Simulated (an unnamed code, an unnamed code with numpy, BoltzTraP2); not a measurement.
# Carriers in NaCuH2 (invented, alpha-NaFeO2 type), part 3 of 4

Wanted: the gap, valleys, effective masses and constant-relaxation-time transport of NaCuH2 (invented, alpha-NaFeO2 type).

unnamed code; DFT PBE, scalar-relativistic, plane waves, PAW.

So far, gap on the ground-state mesh (eV): step 2 (a first look on a coarse mesh) 1.33; step 3 (rough relaxation) 1.33; step 4 (relaxation) 1.25; step 5 (tight relaxation) 1.24. The relaxed cell has a = 2.996, c = 15.194 Å (conventional setting).

## 8. Search between mesh points

input.yaml

```yaml
crystal:
  lattice:
    - [1.4979782077, 0.8648581214, 5.0647812235]
    - [-1.4979782077, 0.8648581214, 5.0647812235]
    - [0.0, -1.7297162429, 5.0647812235]
  atoms:
    - { symbol: Na, position: [1.0, 0.0, 0.0] }
    - { symbol: Cu, position: [0.5, 0.5, 0.5] }
    - { symbol: H, position: [0.2280021787, 0.2280021787, 0.2280021787] }
    - { symbol: H, position: [0.7719978213, 0.7719978213, 0.7719978213] }
kpoints:
  mp_grid: { grid: [12, 12, 12] }
hamiltonian:
  xc: pbe
scf:
  occupations: { method: gaussian, width: 0.01 }
  n_extra_bands: 10
output:
  eigenvalues: true
  eigenstates:
    kpoints:
      - [0.149478583, -0.399289014, -0.399289014]
      - [0.154901797, -0.404712228, -0.399289014]
      - [0.152609677, -0.396157919, -0.405551202]
      - [0.167814895, -0.380952702, -0.380952702]
      - [0.155527393, -0.400909787, -0.40371705]
      - [0.151099356, -0.405337824, -0.394860977]
      - [0.166279105, -0.390158075, -0.386323283]
      - [0.140347644, -0.416089536, -0.412254744]
      [... 49 more points cut here ...]
checkpoint:
  read: start.run
  write: ck
  compress: false
  write_wavefunctions: false
  write_every: 100000
```

Run with:

```sh
dft run input.yaml --threads 2 --pin off --max-ram 5120MiB --backend cpu --events-out ev --progress --plain --runs-dir out
```

Numbers of over 12 decimals in the logs are rounded to 6 here.

The program printed:

```text
[...]
Crystal: 4 atoms, lattice volume = 39.370 Å³
Basis set: ecut = 420 eV, 761 PW (Γ), FFT grids on a1−a3, a2−a3, a3
Bands: 25, of which v1, the nominal top of the filled ones, is band 15 counted from 1 (14 counted from 0)
Symmetry: 12 space group operations
[...]
k-points: 189 of 1728
[...]
--- Band table (eV; the first three rows and the last of 189) ---
  k-point 0: bands = [... 11 lower, 5.3268, 5.3268, 5.6554, 5.6554, 9.0967, 17.2611, 18.9182, 22.6259, ... 6 higher]
  k-point 1: bands = [... 11 lower, 5.3299, 5.3683, 5.6468, 5.7482, 9.2297, 16.7196, 18.1320, 21.3411, ... 6 higher]
  k-point 2: bands = [... 11 lower, 5.2806, 5.4810, 5.6267, 6.0653, 9.6432, 15.0942, 16.5643, 19.9293, ... 6 higher]
  k-point 188: bands = [... 11 lower, 5.3281, 5.3281, 5.6588, 5.6588, 11.8223, 15.2105, 18.5368, 19.3562, ... 6 higher]
[key lines of the parts left out:]
SCF converged after 6 iterations
Free energy (F): -8142.741527 eV
Fermi energy:    8.475156 eV
```

It took 4.2 s on 2 threads of Arm Neoverse V2, shared host; peak memory 0.41 GiB.

## 9. Curvature at the band edges

The curvature is taken from levels at small steps around each extremum, in 13 directions and at two step lengths.

input.yaml, the sections that differ from step 8:

```yaml
output:
  eigenvalues: true
  eigenstates:
    kpoints:
      - [0.149579504, -0.399203991, -0.399203991]
      - [0.151486789, -0.401111276, -0.399203991]
      - [0.150680675, -0.39810282, -0.401406334]
      - [0.156028184, -0.392755311, -0.392755311]
      - [0.151706804, -0.399773999, -0.400761283]
      - [0.150149512, -0.401331291, -0.397646699]
      - [0.155488063, -0.39599274, -0.394644086]
      - [0.146368253, -0.40511255, -0.403763896]
      [... 204 more points cut here ...]
# crystal, kpoints, hamiltonian, scf, checkpoint: as in step 8
```

The program printed:

```text
[...]
Crystal: 4 atoms, lattice volume = 39.370 Å³
Basis set: ecut = 420 eV, 761 PW (Γ), FFT grids on a1−a3, a2−a3, a3
Bands: 25, of which v1, the nominal top of the filled ones, is band 15 counted from 1 (14 counted from 0)
Symmetry: 12 space group operations
[...]
k-points: 189 of 1728
[...]
SCF iter   6: F=-8142.741527 eV  HF=-8142.741527 eV  |F-HF|=0.00e0  |Δ(HF+E_count)|=  1.82e-12  Δρ=1.88e-9  dr2=7.21e-16  ethr=1.00e-12  ⟨swp⟩=1.0  Hψ=10206  notcnv=0
SCF 1 converged in 6 iterations: F = -8142.741527 eV  dr2 = 7.21e-16
[...]
SCF converged after 6 iterations
Free energy (F): -8142.741527 eV
[...]
Internal energy: -8142.741527 eV  (E = F + TS)
E sigma→0 (E₀):  -8142.741527 eV
Fermi energy:    8.475156 eV
[...]
--- Band table (eV; the first three rows and the last of 189) ---
  k-point 0: bands = [... 11 lower, 5.3268, 5.3268, 5.6554, 5.6554, 9.0967, 17.2611, 18.9182, 22.6259, ... 6 higher]
  k-point 1: bands = [... 11 lower, 5.3299, 5.3683, 5.6468, 5.7482, 9.2297, 16.7196, 18.1320, 21.3411, ... 6 higher]
  k-point 2: bands = [... 11 lower, 5.2806, 5.4810, 5.6267, 6.0653, 9.6432, 15.0942, 16.5643, 19.9293, ... 6 higher]
  k-point 188: bands = [... 11 lower, 5.3281, 5.3281, 5.6588, 5.6588, 11.8223, 15.2105, 18.5368, 19.3562, ... 6 higher]
```

The job ended after 6 s (2 threads; peak memory 0.41 GiB; 12 s of CPU time).

Numbers from this step:

| Item | Value |
| --- | --- |
| gap | 1.197 eV |
| least direct gap at the extrema | 1.655 eV |

Principal masses from central differences at 0.008 and 0.03 1/Å; none where several bands meet, where no mass tensor could be fitted or where the gap at the point is too small for a parabola. Band extrema:

```csv
band,point,k1,k2,k3,valleys in the zone,degeneracy,E - E_VBM (eV),direct gap there (eV),m1 (m_e),m2 (m_e),m3 (m_e),DOS mass of one valley (m_e),conductivity mass (m_e),non-parabolicity (1/eV)
conduction,"(0.15,0.6,0.6)",0.1496,-0.3992,-0.3992,6,1,1.212,1.655,0.17,0.821,1.46,0.588,0.385,-
conduction,Γ,0,0,0,1,1,1.237,3.441,0.283,1.34,1.34,0.799,0.598,-
conduction,"(0,-0.65,-0.35)",0,0.3494,-0.3494,6,1,1.197,1.682,0.256,0.384,8.09,0.926,0.452,-
valence,Γ-S_0 0.75,-9.00e-4,0.2557,-0.2567,6,1,0,2.475,0.401,0.583,4.17,0.992,0.675,-
```

Cartesian directions of the cell. Directional masses, by row:

```csv
band,point,branch from the edge,offset from the edge (eV),m along 100 (m_e),m along 010 (m_e),m along 001 (m_e),m along 110 (m_e),m along 101 (m_e),m along 011 (m_e),m along 111 (m_e)
conduction,"(0.15,0.6,0.6)",1,0,0.218,0.504,0.821,0.181,0.35,0.635,0.247
conduction,Γ,1,0,1.34,1.34,0.283,1.34,0.468,0.468,0.598
conduction,"(0,-0.65,-0.35)",1,0,0.29,0.346,3.2,0.275,0.856,0.843,0.562
valence,Γ-S_0 0.75,1,0,0.682,0.467,1.2,0.829,1.91,0.884,2.34
```

The refined gap is 1.197 eV, 46 meV under the value on the ground-state mesh, which misses an extremum.

## 10. Boltzmann transport at constant relaxation time

Boltzmann transport with one relaxation time: doping only moves the chemical potential, and τ drops out of the Seebeck and Hall coefficients.

This step: DFT PBE, scalar-relativistic, plane waves, PAW (unnamed code with numpy post-processing).

Numbers from this step:

| Quantity | Value |
| --- | --- |
| hole density-of-states mass at 300 K | 3.41 m_e, all valleys |
| electron density-of-states mass at 300 K | 3.58 m_e, all valleys; rough where light |
| gap used | 1.197 eV |

Rigid bands, constant relaxation time; rows that the mesh does not resolve are left out; y agrees with x. Transport, by row, the first 40 of 48 rows:

```csv
T (K),"doping (cm^-3, + holes)",mu - E_VBM (eV),S x (uV/K),S z (uV/K),sigma/tau x (1/(Ω m s)),sigma/tau z (1/(Ω m s)),kappa_e/tau x (W/(m K s)),kappa_e/tau z (W/(m K s)),S² sigma/tau x (W/(m K² s)),S² sigma/tau z (W/(m K² s)),"R_H, B along z (cm³/C)",Lorenz number (1e-8 V²/K²),conductivity mass (m_e),minority/majority carriers,mean S with tau ~ 1/DOS (uV/K)
300,-1.00e21,1.3,-80.7,-102.1,8.36e19,2.50e19,5.23e14,1.63e14,5.44e11,2.60e11,-0.00421,2.1,0.44,2.30e-23,-61.6
300,-3.00e20,1.228,-163.4,-193.2,2.64e19,6.33e18,1.42e14,3.80e13,7.04e11,2.36e11,-0.0147,1.82,0.429,1.20e-21,-143
300,-1.00e20,1.189,-253.2,-286.2,8.87e18,1.95e18,4.46e13,1.14e13,5.69e11,1.60e11,-0.0451,1.7,0.429,1.70e-20,-230.9
300,-3.00e19,1.154,-355.4,-389.8,2.67e18,5.67e17,1.31e13,3.27e12,3.37e11,8.61e10,-0.152,1.66,0.43,2.20e-19,-332
300,-1.00e19,1.124,-449.6,-484.5,8.90e17,1.87e17,4.32e12,1.08e12,1.80e11,4.39e10,-0.458,1.65,0.43,2.10e-18,-425.8
300,-3.00e18,1.093,-553.2,-588.3,2.67e17,5.59e16,1.29e12,3.22e11,8.17e10,1.94e10,-1.53,1.64,0.43,2.30e-17,-529.3
300,-1.00e18,1.064,-647.9,-682.9,8.90e16,1.86e16,4.31e11,1.07e11,3.74e10,8.69e9,-4.59,1.64,0.43,2.10e-16,-623.9
300,-1.00e17,1.005,-846.3,-881.4,8.90e15,1.86e15,4.31e10,1.07e10,6.37e9,1.45e9,-45.9,1.64,0.43,2.10e-14,-822.3
300,1.00e17,0.1904,865.3,870.1,4.49e15,2.30e15,2.63e10,1.43e10,3.36e9,1.74e9,44.4,1.97,0.749,2.10e-14,805.2
300,1.00e18,0.1309,666.9,671.7,4.49e16,2.30e16,2.63e11,1.43e11,2.00e10,1.04e10,4.44,1.97,0.749,2.10e-16,606.8
300,3.00e18,0.1024,572.4,577.2,1.35e17,6.90e16,7.89e11,4.30e11,4.42e10,2.30e10,1.48,1.98,0.749,2.30e-17,512.3
300,1.00e19,0.0709,469,473.8,4.49e17,2.30e17,2.63e12,1.44e12,9.88e10,5.17e10,0.443,1.98,0.749,2.10e-18,409
300,3.00e19,0.0416,375.4,380.3,1.34e18,6.90e17,7.92e12,4.32e12,1.90e11,9.98e10,0.147,1.99,0.75,2.20e-19,315.6
300,1.00e20,0.0072,275.4,280.6,4.46e18,2.29e18,2.67e13,1.46e13,3.38e11,1.81e11,0.0437,2.02,0.754,1.80e-20,216.3
300,3.00e20,-0.03,190.9,196.9,1.32e19,6.82e18,8.14e13,4.49e13,4.79e11,2.64e11,0.0141,2.09,0.766,1.40e-21,132.9
300,1.00e21,-0.0869,116.2,124.2,4.15e19,2.22e19,2.72e14,1.53e14,5.59e11,3.42e11,0.00382,2.21,0.804,4.60e-23,59.4
600,-1.00e21,1.281,-138.8,-168.4,7.86e19,2.62e19,8.47e14,3.17e14,1.51e12,7.43e11,-0.00403,1.83,0.461,9.80e-12,-110.5
600,-3.00e20,1.189,-233.5,-267.2,2.47e19,7.30e18,2.43e14,8.47e13,1.35e12,5.21e11,-0.014,1.68,0.448,2.00e-10,-205.6
600,-1.00e20,1.123,-326,-361.1,8.32e18,2.36e18,7.95e13,2.71e13,8.84e11,3.08e11,-0.0427,1.63,0.445,2.10e-9,-297.9
600,-3.00e19,1.058,-429,-464.6,2.51e18,7.01e17,2.37e13,7.99e12,4.61e11,1.51e11,-0.143,1.61,0.444,2.40e-8,-400.9
600,-1.00e19,1,-523.4,-559.2,8.36e17,2.33e17,7.87e12,2.65e12,2.29e11,7.28e10,-0.429,1.61,0.444,2.20e-7,-495.3
600,-3.00e18,0.9378,-627.1,-663,2.51e17,6.98e16,2.36e12,7.95e11,9.87e10,3.07e10,-1.43,1.61,0.444,2.50e-6,-599
600,-1.00e18,0.8809,-721.7,-757.6,8.36e16,2.32e16,7.89e11,2.66e11,4.36e10,1.33e10,-4.3,1.61,0.444,2.30e-5,-693.6
600,-1.00e17,0.762,-917.4,-950.8,8.39e15,2.34e15,1.10e11,4.41e10,7.06e9,2.11e9,-42.8,2.3,0.443,0.0022,-890.1
600,1.00e17,0.4467,957.7,972.1,3.97e15,2.16e15,1.07e11,4.22e10,3.64e9,2.04e9,37.1,4.24,0.838,0.0022,886.3
600,1.00e18,0.3277,770.8,779.8,3.94e16,2.15e16,4.22e11,2.33e11,2.34e10,1.31e10,3.8,1.79,0.842,2.30e-5,702.9
600,3.00e18,0.2709,676.3,685.2,1.18e17,6.45e16,1.25e12,6.94e11,5.41e10,3.03e10,1.27,1.77,0.842,2.50e-6,608.4
600,1.00e19,0.2085,572.7,581.6,3.94e17,2.15e17,4.15e12,2.31e12,1.29e11,7.27e10,0.38,1.76,0.842,2.20e-7,504.9
600,3.00e19,0.1512,478.4,487.3,1.18e18,6.45e17,1.24e13,6.92e12,2.70e11,1.53e11,0.126,1.76,0.843,2.50e-8,410.7
600,1.00e20,0.0872,375.9,384.8,3.92e18,2.14e18,4.14e13,2.30e13,5.54e11,3.17e11,0.0376,1.77,0.847,2.20e-9,308.8
600,3.00e20,0.0255,284.8,293.6,1.16e19,6.39e18,1.23e14,6.81e13,9.41e11,5.51e11,0.0122,1.77,0.857,2.20e-10,219.1
600,1.00e21,-0.0523,191.6,199.7,3.70e19,2.08e19,3.94e14,2.17e14,1.36e12,8.30e11,0.0034,1.77,0.892,1.50e-11,131.9
900,-1.00e21,1.25,-177.4,-210.6,7.31e19,2.71e19,1.07e15,4.56e14,2.30e12,1.20e12,-0.00384,1.66,0.488,1.20e-7,-148.9
900,-3.00e20,1.131,-276,-311.6,2.28e19,7.82e18,3.15e14,1.29e14,1.74e12,7.60e11,-0.0134,1.58,0.474,1.80e-6,-246.5
900,-1.00e20,1.039,-369.3,-405.7,7.70e18,2.57e18,1.04e14,4.23e13,1.05e12,4.23e11,-0.0405,1.55,0.47,1.80e-5,-339.5
900,-3.00e19,0.9431,-472.4,-509,2.32e18,7.68e17,3.18e13,1.29e13,5.18e11,1.99e11,-0.136,1.57,0.469,2.10e-4,-442.7
900,-1.00e19,0.8573,-565.5,-601.1,7.76e17,2.56e17,1.22e13,5.24e12,2.48e11,9.26e10,-0.406,1.82,0.468,0.0019,-536.3
900,-3.00e18,0.7651,-653.4,-678.6,2.39e17,7.94e16,9.00e12,4.69e12,1.02e11,3.66e10,-1.3,4.52,0.464,0.02,-629.9
900,-1.00e18,0.69,-649.3,-616.3,9.58e16,3.29e16,1.58e13,8.72e12,4.04e10,1.25e10,-3.03,19.9,-,0.14,-659.9
900,-1.00e17,0.6229,-371.3,-192.2,5.15e16,2.02e16,2.76e13,1.37e13,7.10e9,7.44e8,-3.95,62.2,-,0.8,-496.7
```

Mean of the diagonal. Table of Seebeck coefficient by p-type doping:

```csv
p-type doping (cm^-3),300 K (μV/K),600 K (μV/K),900 K (μV/K)
1.0e17,867,962,-153
1.0e18,668,774,443
3.0e18,574,679,662
1.0e19,471,576,619
3.0e19,377,481,530
1.0e20,277,379,428
3.0e20,193,288,334
1.0e21,119,194,234
```

The density of states has structure finer than the step of the table below, so its rows give means over 0.1 eV, whole bins alone (the curve runs from -1.5 to 2.68 eV). Peaks (eV: height): -0.48: 2.17, -0.20: 2.12.

Table of density of states by energy, zero at the valence-band maximum; means over each step:

energy (eV), density of states (states/eV/cell) and a bar:
```
     -1.4       1.17 ##################
     -1.3       1.02 ###############
     -1.2       0.89 #############
     -1.1       0.80 ############
     -1.0       0.77 ############
     -0.9       0.75 ###########
     -0.8       0.78 ############
     -0.7       0.84 #############
     -0.6       1.13 #################
     -0.5       1.99 ##############################
     -0.4       1.93 #############################
     -0.3       1.67 #########################
     -0.2       1.77 ###########################
     -0.1       0.75 ###########
      0.0       0.13 ##
      0.1       0.00 
      0.2       0.00 
      0.3       0.00 
      0.4       0.00 
      0.5       0.00 
      0.6       0.00 
      0.7       0.00 
      0.8       0.00 
      0.9       0.00 
      1.0       0.00 
      1.1       0.00 
      1.2       0.15 ##
      1.3       0.49 #######
      1.4       0.69 ##########
      1.5       0.95 ##############
      1.6       0.98 ###############
      1.7       0.92 ##############
      1.8       0.91 ##############
      1.9       0.96 ##############
      2.0       0.98 ###############
      2.1       1.01 ###############
      2.2       1.07 ################
      2.3       1.18 ##################
      2.4       1.19 ##################
      2.5       1.19 ##################
      2.6       1.25 ###################
```

The hot, lightly doped rows show conduction by both carriers. Its onset is set by the gap, which a semilocal level does not get right.

Settings: bands on 18×18×18 points, 3240 star functions (5 a point), sums on 120×120×120; no shift of the gap.

The thermal density-of-states mass of electrons, 3.6 mₑ, differs from 3.1 mₑ from the curvature and the valley count: further valleys within a few kT add their states.

(Part 3 of 4 ends here.)

[Launcher and loader lines and one remark on files are left out of these logs.]

[Logs are printed without paths, hosts, clocks, repeated set-up lines and the standing remarks that a program may print on its own settings, such as how far it seeks lower states.]

[Hosts, paths, dates, database ids (printed as entryN), source tags and the programs' standing remarks are cut or masked in the printed files.]
